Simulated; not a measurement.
# Simulated STM of 1T-HgF2, 2 layers, AA

Wanted: filled- and empty-state images of 1T-HgF2, 2 layers, AA.

Calculated with an electronic-structure code; plane-wave DFT, LDA, built-in PAW, in the first sound run; inputs show where later runs differ.

## Step 1: The starting structure

The cell holds 6 atoms: 4 F and 2 Hg. Its edges and angles: a = 2.568 Å, b = 2.568 Å, c = 45.185 Å, α = 90.0°, β = 90.0°, γ = 120.0°. Vacuum lies along c.

## Step 2: Relaxing the slab

The starting cell is a guess, so the in-plane lattice and the atoms are relaxed first, with the slab cut off from its images along the normal.

Input file input.yaml:

```yaml
crystal:
  lattice:
    - [2.568164, 0.0, 0.0]
    - [-1.284082, 2.2240952651, 0.0]
    - [0.0, 0.0, 45.185151715]
  atoms:
    - { symbol: F, position: [0.6666666667, 0.3333333333, 0.4215986729] }
    - { symbol: Hg, position: [0.0, 0.0, 0.4458608008] }
    - { symbol: F, position: [0.3333333333, 0.6666666667, 0.4701229287] }
    - { symbol: F, position: [0.6666666667, 0.3333333333, 0.5298770713] }
    - { symbol: Hg, position: [0.0, 0.0, 0.5541391992] }
    - { symbol: F, position: [0.3333333333, 0.6666666667, 0.5784013271] }
  periodic: [true, true, false]
kpoints:
  mp_grid: { grid: [12, 12, 1] }
hamiltonian:
  xc: lda
scf:
  occupations: { method: fermi_dirac, width: 0.05 }
  convergence: { dr2_threshold: 1.0e-09 }
relax:
  f_tol: 0.015
  max_steps: 90
  cell: {}
output:
  write_potential: true
  write_density: true
  volumetric_format: npy
```

On the command line:

```bash
$ dft run input.yaml --threads 2 --pin off --max-ram 3072MiB --backend cpu --events-out ev --progress --plain --runs-dir out
```

Numbers of over 12 decimals in the logs are rounded to 6 here.

Output:

```text
Warning: relax.cell: scf.convergence.dr2_threshold = 1e-9 eV is looser than the 2.05548149293e-10 eV advised for a relaxation that steers and ends on the stress (1e-10 eV for each atom of the cell: 6, times the square of relax.cell.stress_2d_tol = 0.05 N/m over 17.1 Å (the atoms' height at the walk's start and 5 Å past either face), 2.927e-2 GPa, over a crystal's default 0.05). What an SCF threshold leaves in a stress goes as its square root, and in the free energy as the threshold itself, and one threshold admits the most on a small cell: [figures from the program's tests cut] Set scf.convergence.dr2_threshold to 2.05548149293e-10 eV or tighter. [rest of the remark cut]
Engine: dft, aarch64-unknown-linux-gnu
Pseudopotentials: kind: paw
Pseudopotential: F, paw, valence charge 7, recommended cutoff 420 eV (normal), F.paw
Pseudopotential: Hg, paw, valence charge 20, recommended cutoff 420 eV (normal), Hg.paw
Functional definition: SPW92
  exchange = slater_x
  correlation = pw_c
Crystal: 6 atoms, lattice volume = 258.090 Å³
Basis set: ecut = 420 eV, 5173 PW (Γ)
Bands: 41, of which v1, the nominal top of the filled ones, is band 34 counted from 1 (33 counted from 0)
Symmetry: 12 space group operations
Space group: P-3m1 (ITA 164), of the structure as read, at distance tolerance 6.4e-5 Å
k-points: 19 of 144
Non-local potential: F, projectors of the file, l = 0: 2, l = 1: 2, l = 2: 1
Non-local potential: Hg, projectors of the file, l = 0: 3, l = 1: 2, l = 2: 2, l = 3: 1
PAW form: soft (Blöchl's): semilocal exchange-correlation on the pseudo side does not see the compensation charge
PAW frozen core: F, regenerated for the run's functional, and the local potential with it (the file was generated under x = pbe(κ = 0.804, μ = 0.219515), c = pbe(β = 0.066725))
PAW frozen core: Hg, regenerated for the run's functional, and the local potential with it (the file was generated under x = pbe(κ = 0.804, μ = 0.219515), c = pbe(β = 0.066725))
PAW one-centre angular grid: F, 110 points (default); XC on 64 Gauss nodes
PAW one-centre angular grid: Hg, 590 points (default); XC on 64 Gauss nodes
Initial density: superposition of atomic densities (neutral atoms: chi_scale 0, normalization atom), corrected by the library's trained network
Initial wavefunctions: pseudopotential atomic-orbital guess
Functional: x = slater, c = lda
SCF iter   1: F=—  HF=-30190.745838 eV  |F-HF|=—  |Δ(HF+E_count)|=         —  Δρ=1.12e-2  dr2=1.66e-1  ethr=1.77e-3  ⟨swp⟩=21.2  Hψ=7646  notcnv=0  defer=6
preconditioner: auto → Resta (q_TF=auto, 2.184 Å⁻¹)  ε∞=1.8  [insulator: Δε(μ)=1.098 eV  Ē_g=18.315 eV  σ=0.050 eV  W_gap=1.00  n_scr=30 (ndim 8)  ℏωp=16.7 eV  f_vac=0.785  D(μ)=0.00/eV (n_scr^D=0)  ε∞_Penn≈1.8  vacuum switching on, ρ_ref=2.4e-2 e/Å³]
SCF iter   2: F=—  HF=-30190.704639 eV  |F-HF|=—  |Δ(HF+E_count)|=   4.12e-2  Δρ=5.25e-3  dr2=2.06e-2  ethr=2.45e-4  ⟨swp⟩=5.6  Hψ=2159  notcnv=0  defer=37
SCF iter   3: F=—  HF=-30190.701963 eV  |F-HF|=—  |Δ(HF+E_count)|=   2.68e-3  Δρ=2.16e-3  dr2=9.41e-3  ethr=3.03e-5  ⟨swp⟩=4.5  Hψ=2283  notcnv=0  defer=37
SCF iter   4: F=—  HF=-30190.700187 eV  |F-HF|=—  |Δ(HF+E_count)|=   1.78e-3  Δρ=5.65e-4  dr2=4.19e-4  ethr=1.38e-5  ⟨swp⟩=3.8  Hψ=1700  notcnv=0  defer=37
SCF iter   5: F=—  HF=-30190.700207 eV  |F-HF|=—  |Δ(HF+E_count)|=   1.99e-5  Δρ=1.40e-4  dr2=2.39e-5  ethr=6.16e-7  ⟨swp⟩=4.0  Hψ=2162  notcnv=0  defer=37
SCF iter   6: F=—  HF=-30190.700204 eV  |F-HF|=—  |Δ(HF+E_count)|=   2.98e-6  Δρ=3.69e-5  dr2=1.40e-6  ethr=3.52e-8  ⟨swp⟩=3.3  Hψ=1868  notcnv=0  defer=37
SCF iter   7: F=—  HF=-30190.700150 eV  |F-HF|=—  |Δ(HF+E_count)|=   5.42e-5  Δρ=8.18e-6  dr2=1.21e-7  ethr=2.05e-9  ⟨swp⟩=3.4  Hψ=1968  notcnv=0  defer=40
SCF iter   8: F=—  HF=-30190.700150 eV  |F-HF|=—  |Δ(HF+E_count)|=   2.68e-8  Δρ=1.59e-6  dr2=5.07e-9  ethr=1.78e-10  ⟨swp⟩=3.5  Hψ=1886  notcnv=0  defer=40
SCF iter   9: F=-30190.700150 eV  HF=-30190.700150 eV  |F-HF|=5.09e-11  |Δ(HF+E_count)|=  9.39e-10  Δρ=3.50e-7  dr2=2.77e-10  ethr=1.47e-12  ⟨swp⟩=16.0  Hψ=8208  notcnv=0
SCF 1 converged in 9 iterations: F = -30190.700150 eV  dr2 = 2.77e-10
  greatest PAW one-centre occupation: 1.002 electrons in one spin orbital (limit 2), on the Hg atom at site 4 (counted from 0), in its partial waves of l = 1
relax step   1: F+E_penalty+E_count = -30190.70014981 eV  Δ(F+E_penalty+E_count) = +0.000e0 eV  max|allowed force component| = 1.911e1 eV/Å  Δτ_max = 0.0000 Å  P = +292.205 N/m  Ω = 258.090 Å³  fix = [c, alpha, beta]  reactions: c +0.000 N/m  (9 SCF iters, accepted)
Crystal: 6 atoms, lattice volume = 281.999 Å³
Basis set: ecut = 420 eV, 5605 PW (Γ)
Initial density: handed on by an earlier stage of this run
Initial wavefunctions: those handed on with the density
iter 1 solved again at ethr=1.77e-3 eV; its pass at ethr=3.10e-3 eV (dr2=1.20e0 eV) is discarded
SCF iter   1: F=—  HF=-30207.486433 eV  |F-HF|=—  |Δ(HF+E_count)|=         —  Δρ=2.49e-2  dr2=1.20e0  ethr=1.77e-3  ⟨swp⟩=2.5  Hψ=6334  notcnv=0
preconditioner: auto → Resta (q_TF=auto, 2.152 Å⁻¹)  ε∞=2.0  [insulator: Δε(μ)=0.902 eV  Ē_g=16.288 eV  σ=0.050 eV  W_gap=1.00  n_scr=30 (ndim 8)  ℏωp=15.9 eV  f_vac=0.779  D(μ)=0.00/eV (n_scr^D=0)  ε∞_Penn≈2.0  vacuum switching on, ρ_ref=1.9e-2 e/Å³]
SCF iter   2: F=—  HF=-30207.013380 eV  |F-HF|=—  |Δ(HF+E_count)|=   4.73e-1  Δρ=7.17e-3  dr2=9.83e-2  ethr=1.77e-3  ⟨swp⟩=4.7  Hψ=2338  notcnv=0  defer=30
SCF iter   3: F=—  HF=-30206.987963 eV  |F-HF|=—  |Δ(HF+E_count)|=   2.54e-2  Δρ=1.95e-3  dr2=8.01e-3  ethr=1.45e-4  ⟨swp⟩=4.7  Hψ=2269  notcnv=0  defer=49
SCF iter   4: F=—  HF=-30206.985778 eV  |F-HF|=—  |Δ(HF+E_count)|=   2.19e-3  Δρ=9.02e-4  dr2=7.61e-4  ethr=1.18e-5  ⟨swp⟩=3.8  Hψ=1920  notcnv=0  defer=49
SCF iter   5: F=—  HF=-30206.985755 eV  |F-HF|=—  |Δ(HF+E_count)|=   2.31e-5  Δρ=2.05e-4  dr2=7.69e-5  ethr=1.12e-6  ⟨swp⟩=3.2  Hψ=1755  notcnv=0  defer=49
SCF iter   6: F=—  HF=-30206.985737 eV  |F-HF|=—  |Δ(HF+E_count)|=   1.78e-5  Δρ=6.74e-5  dr2=5.73e-6  ethr=1.13e-7  ⟨swp⟩=3.6  Hψ=1914  notcnv=0  defer=49
SCF iter   7: F=—  HF=-30206.985677 eV  |F-HF|=—  |Δ(HF+E_count)|=   5.98e-5  Δρ=2.79e-5  dr2=1.92e-6  ethr=8.43e-9  ⟨swp⟩=3.3  Hψ=1903  notcnv=0  defer=49
SCF iter   8: F=—  HF=-30206.985677 eV  |F-HF|=—  |Δ(HF+E_count)|=   4.36e-7  Δρ=5.23e-6  dr2=3.23e-8  ethr=2.82e-9  ⟨swp⟩=3.8  Hψ=1583  notcnv=0  defer=49
SCF iter   9: F=—  HF=-30206.985677 eV  |F-HF|=—  |Δ(HF+E_count)|=   3.95e-9  Δρ=1.15e-6  dr2=2.00e-9  ethr=4.75e-11  ⟨swp⟩=3.8  Hψ=2001  notcnv=0  defer=49
[...]
relax step  22: F+E_penalty+E_count = -30216.41095788 eV  Δ(F+E_penalty+E_count) = -1.359e-1 eV  max|allowed force component| = 1.098e-2 eV/Å  Δτ_max = 0.0000 Å  P = +1.283 N/m  Ω = 495.160 Å³  fix = [c, alpha, beta]  reactions: c +0.000 N/m  stress off target by 1.28e0 N/m on what of the cell is left free  SCF on the basis re-selected at this cell (its energy is not comparable with the rows above)  (8 SCF iters)
relax step  23: F+E_penalty+E_count = -30216.41160389 eV  Δ(F+E_penalty+E_count) = -6.460e-4 eV  max|allowed force component| = 3.267e-3 eV/Å  Δτ_max = 0.0731 Å  P = +0.151 N/m  Ω = 504.806 Å³  energy of the carried Pulay correction = -9.101e-3 eV  fix = [c, alpha, beta]  reactions: c +0.000 N/m  (9 SCF iters, accepted)
relax step  24: F+E_penalty+E_count = -30216.41009838 eV  Δ(F+E_penalty+E_count) = +1.506e-3 eV  max|allowed force component| = 2.143e-3 eV/Å  Δτ_max = 0.0187 Å  P = +0.000 N/m  Ω = 506.477 Å³  energy of the carried Pulay correction = -1.082e-2 eV  fix = [c, alpha, beta]  reactions: c +0.000 N/m  (8 SCF iters, accepted)
relax step  25: F+E_penalty+E_count = -30216.42143610 eV  Δ(F+E_penalty+E_count) = -1.134e-2 eV  max|allowed force component| = 2.521e-3 eV/Å  Δτ_max = 0.0000 Å  P = +0.072 N/m  Ω = 506.477 Å³  fix = [c, alpha, beta]  reactions: c +0.000 N/m  stress off target by 7.19e-2 N/m on what of the cell is left free  SCF on the basis re-selected at this cell (its energy is not comparable with the rows above)  (6 SCF iters)
relax step  26: F+E_penalty+E_count = -30216.42111238 eV  Δ(F+E_penalty+E_count) = +3.237e-4 eV  max|allowed force component| = 2.189e-3 eV/Å  Δτ_max = 0.0004 Å  P = -0.014 N/m  Ω = 506.872 Å³  energy of the carried Pulay correction = -3.398e-4 eV  fix = [c, alpha, beta]  reactions: c -0.000 N/m  (6 SCF iters, accepted)
iter 1 solved again at ethr=2.55e-6 eV; its pass at ethr=3.10e-3 eV (dr2=1.73e-3 eV) is discarded
SCF iter   1: F=—  HF=-30216.420674 eV  |F-HF|=—  |Δ(HF+E_count)|=         —  Δρ=2.44e-5  dr2=8.38e-8  ethr=2.55e-6  ⟨swp⟩=5.0  Hψ=7950  notcnv=0  defer=1
eigensolver tolerance schedule: the retry pair's looser diagonalisation over-reported the residual by 20704.90 of it (diagonalisation noise at an unbounded share of the residual, at the tolerance the schedule requests for it); recorded, not acted on — ethr = c·dr2/N_el stays at c = 1.0e-1
preconditioner: auto → Resta (q_TF=auto, 1.952 Å⁻¹)  ε∞=1.8  [insulator: Δε(μ)=1.138 eV  Ē_g=13.407 eV  σ=0.050 eV  W_gap=1.00  n_scr=28 (ndim 8)  ℏωp=11.9 eV  f_vac=0.823  D(μ)=0.00/eV (n_scr^D=0)  ε∞_Penn≈1.8  vacuum switching on, ρ_ref=1.3e-2 e/Å³]
SCF iter   2: F=—  HF=-30216.421150 eV  |F-HF|=—  |Δ(HF+E_count)|=   4.76e-4  Δρ=1.23e-5  dr2=3.85e-8  ethr=1.23e-10  ⟨swp⟩=5.9  Hψ=3222  notcnv=0
SCF iter   3: F=—  HF=-30216.421316 eV  |F-HF|=—  |Δ(HF+E_count)|=   1.66e-4  Δρ=5.72e-6  dr2=8.65e-9  ethr=5.66e-11  ⟨swp⟩=2.7  Hψ=1384  notcnv=0
iter 4 met the thresholds in force, and the SCF goes on: an eigenvalue changes by 2.37 meV, over its tolerance of 1.10 meV (output.eigenvalues, Limitations)
SCF iter   4: F=-30216.421409 eV  HF=-30216.421408 eV  |F-HF|=1.18e-6  |Δ(HF+E_count)|=   9.24e-5  Δρ=4.17e-7  dr2=5.89e-10  ethr=1.47e-12  ⟨swp⟩=21.8  Hψ=7984  notcnv=0
SCF iter   5: F=-30216.421409 eV  HF=-30216.421409 eV  |F-HF|=8.38e-9  |Δ(HF+E_count)|=   1.17e-6  Δρ=1.96e-7  dr2=1.52e-10  ethr=1.00e-12  ⟨swp⟩=10.3  Hψ=5687  notcnv=0
SCF 27 converged in 5 iterations: F = -30216.421409 eV  dr2 = 1.52e-10
relax step  27: F+E_penalty+E_count = -30216.42140910 eV  Δ(F+E_penalty+E_count) = -2.967e-4 eV  max|allowed force component| = 2.178e-3 eV/Å  Δτ_max = 0.0000 Å  P = -0.011 N/m  Ω = 506.872 Å³  fix = [c, alpha, beta]  reactions: c -0.000 N/m  stress off target by 1.15e-2 N/m on what of the cell is left free  SCF on the basis re-selected at this cell (its energy is not comparable with the rows above)  (5 SCF iters)
basis re-selected at this cell: Δ(F+E_penalty+E_count) = -2.967e-4 eV, ΔP = +0.002 N/m vs the last step (what re-selecting the basis moved, of the pressure what is left beyond the Pulay correction that the steps carried, after the strain that the cell walked since its last selection, with what the two solves' SCF thresholds leave and, on support functions, any second-order correction that the steps lacked; it is no m [...]
WARN: The output density's exchange-correlation potential varies sharply where the density is thin. Do not read a vacuum level from v_tot or v_xc, or from such a field of the output density. On a cell that repeats whose density bears no net charge and no dipole along the vacuum's axis use v_es (v_loc + v_h of the components); under efield.dipole_correction with no amplitude use v_es + v_field, which holds any externa [...]
SCF converged after 5 iterations
an eigenvalue changed by more than its tolerance at an iteration that met the thresholds in force, so the SCF went on 1 time: the last check found none over its tolerance
Free energy (F): -30216.421409 eV
Harris-Foulkes:  -30216.421409 eV  (|F-HF|=8.38e-9)
Internal energy: -30216.421408 eV  (E = F + TS)
E sigma→0 (E₀):  -30216.421409 eV
Entropy (-TS):   -0.000001 eV (-0.000 meV/atom)
Fermi energy:    -7.411781 eV
--- Per-component energies (eV) ---
  E_band       = -2028.860295
  E_kinetic    = 2020.549290
  E_local      = -344891.338932  (includes V_loc(G=0)·N_el)
  E_nonlocal   = 472.982749
  E_hartree    = 171223.469269
  E_xc         = -743.008543
  E_vxc        = -918.958607  (∫ρ·V_xc dr)
  E_paw        = -20059.840304  (= ΣΔE_a)
  E_vpaw       = -1159.043423  (= ΣTr[D̂ρ^β])
  E_aug_tail   = 0.009709  (compensation charges beyond the density's cutoff)
  E_ewald      = 161759.150161
  E_core_change = 1.605192  (= ΣΔE_core)
  E_smearing   = -0.000001  (= −TS)
  E_closure    = 0.000000  (closes the sum)
  Σ components = -30216.421409   (vs F -30216.421409, Δ=0.00e0)
--- Forces (eV/Å), atoms counted from 1 ---
  atom   1  F      0.00000000     0.00000000     0.00170384
  atom   2  Hg     0.00000000     0.00000000     0.00043663
  atom   3  F      0.00000000    -0.00000000    -0.00217800
  atom   4  F      0.00000000     0.00000000     0.00217800
  atom   5  Hg     0.00000000    -0.00000000    -0.00043663
  atom   6  F      0.00000000    -0.00000000    -0.00170384
  max |Σ_I F_I| component: 3.24e-17 eV/Å
--- 2D stress c σ (N/m, compression-positive) ---
       -0.011467       0.000000       0.000000
        0.000000      -0.011467       0.000000
        0.000000       0.000000      -0.000000
  P = ½ c Tr σ = -0.0115 N/m
--- Band table (eV; the first three rows and the last of 19) ---
  k-point 0: bands = [... 30 lower, -8.1931, -8.1931, -8.0315, -8.0315, -6.8934, -5.6469, -2.1055, -0.7283, ... 3 higher]
  k-point 1: bands = [... 30 lower, -8.2948, -8.2312, -8.1765, -8.0616, -6.6650, -5.5145, -1.9745, -0.6220, ... 3 higher]
  k-point 2: bands = [... 30 lower, -8.5617, -8.5040, -8.3184, -8.1349, -6.0711, -5.1467, -1.6250, -0.3206, ... 3 higher]
  k-point 18: bands = [... 30 lower, -9.1096, -9.1096, -8.7455, -8.7455, -3.3518, -2.9341, 0.5132, 1.6687, ... 3 higher]
  the weakly bound empty levels are not read free of the cell's end (no_gap_told)
--- Relaxed structure (22 steps of the walk, 22 accepted, 5 SCFs on fresh bases) ---
  F+E_penalty+E_count = -30216.42140910 eV   max|allowed force component| = 2.178e-3 eV/Å   (the final SCF, on the basis selected at the relaxed cell)
  cell:  # Å, volume = 506.8719 Å³
    - [3.599034, 0.0, 0]
    - [-1.799517, 3.116855, 0]
    - [0, 0, 45.185151715]
  atoms:
    - { symbol: F, position: [0.666667, 0.333333, 0.438721] }
    - { symbol: Hg, position: [3.1651397419395753e-17, 0, 0.459893] }
    - { symbol: F, position: [0.333333, 0.666667, 0.480649] }
    - { symbol: F, position: [0.666667, 0.333333, 0.519351] }
    - { symbol: Hg, position: [-3.165139741939575e-17, 0, 0.540107] }
    - { symbol: F, position: [0.333333, 0.666667, 0.561279] }
```

Elapsed: 8.4 min, on 2 threads of Arm Neoverse N1, shared host; peak memory 0.77 GiB.

The steps of the relaxation (22 of 27):

```
step  energy less that of the first step (eV)  largest force component (eV/Å)  volume (Å³)
   1                                   0.0000                         19.1088       258.09
   2                                 -16.2855                          7.7719       282.00
   3                                 -21.2070                          3.1371       305.70
   5                                 -22.9246                          0.2689       344.74
   6                                 -22.9395                          0.0060       343.91
   7                                 -22.9402                          0.0037       343.42
  8*                                 -23.8263                          0.0220       343.42
  10                                 -24.7186                          0.2116       404.73
  11                                 -24.7896                          0.1629       432.85
  12                                 -24.8064                          0.0699       432.62
  13                                 -24.8119                          0.0751       433.55
  15                                 -24.8137                          0.0033       434.20
 16*                                 -25.3309                          0.0179       434.20
  17                                 -25.5317                          0.0263       462.70
  18                                 -25.5720                          0.0328       492.99
  20                                 -25.5726                          0.0711       495.82
  21                                 -25.5749                          0.0109       495.16
 22*                                 -25.7108                          0.0110       495.16
  23                                 -25.7115                          0.0033       504.81
 25*                                 -25.7213                          0.0025       506.48
  26                                 -25.7210                          0.0022       506.87
 27*                                 -25.7213                          0.0022       506.87
```

Relaxation steps marked * repeat the geometry before them on a plane-wave basis chosen anew for their cell, so energy and pressure can jump there. Other such steps can lie between the rows shown.

The run keeps the 12 symmetry operations that it works with, so distortions that break them were not tested.

```
cell as run  before  after   change
      a (Å)   2.568  3.599  +40.1 %
      b (Å)   2.568  3.599  +40.1 %
```

The atoms that moved most (Å, along periodic axes as changes of fractional coordinates times the final cell, across vacuum about the mean position):

```
atom     dx     dy      dz  length
  F1  0.000  0.000   0.774   0.774
  F6  0.000  0.000  -0.774   0.774
 Hg5  0.000  0.000  -0.634   0.634
 Hg2  0.000  0.000   0.634   0.634
  F4  0.000  0.000  -0.476   0.476
  F3  0.000  0.000   0.476   0.476
```

The relaxed structure:

```xyz
6
Lattice="3.5990 0.0000 0.0000 -1.7995 3.1169 0.0000 0.0000 0.0000 45.1852" Properties=species:S:1:pos:R:3
F     1.7995    1.0390   19.8237
Hg    0.0000    0.0000   20.7804
F     0.0000    2.0779   21.7182
F     1.7995    1.0390   23.4669
Hg    0.0000    0.0000   24.4048
F     0.0000    2.0779   25.3615
```

The lattice constant a goes from 2.568 to 3.599 Å.

[end of part 1 of 3]

[Logs are printed without paths, hosts, clocks, repeated set-up lines and the standing remarks that a program may print on its own settings, such as how far it seeks lower states.]

[Hosts, paths, dates, database ids (printed as entryN), source tags and the programs' standing remarks are cut or masked in the printed files.]
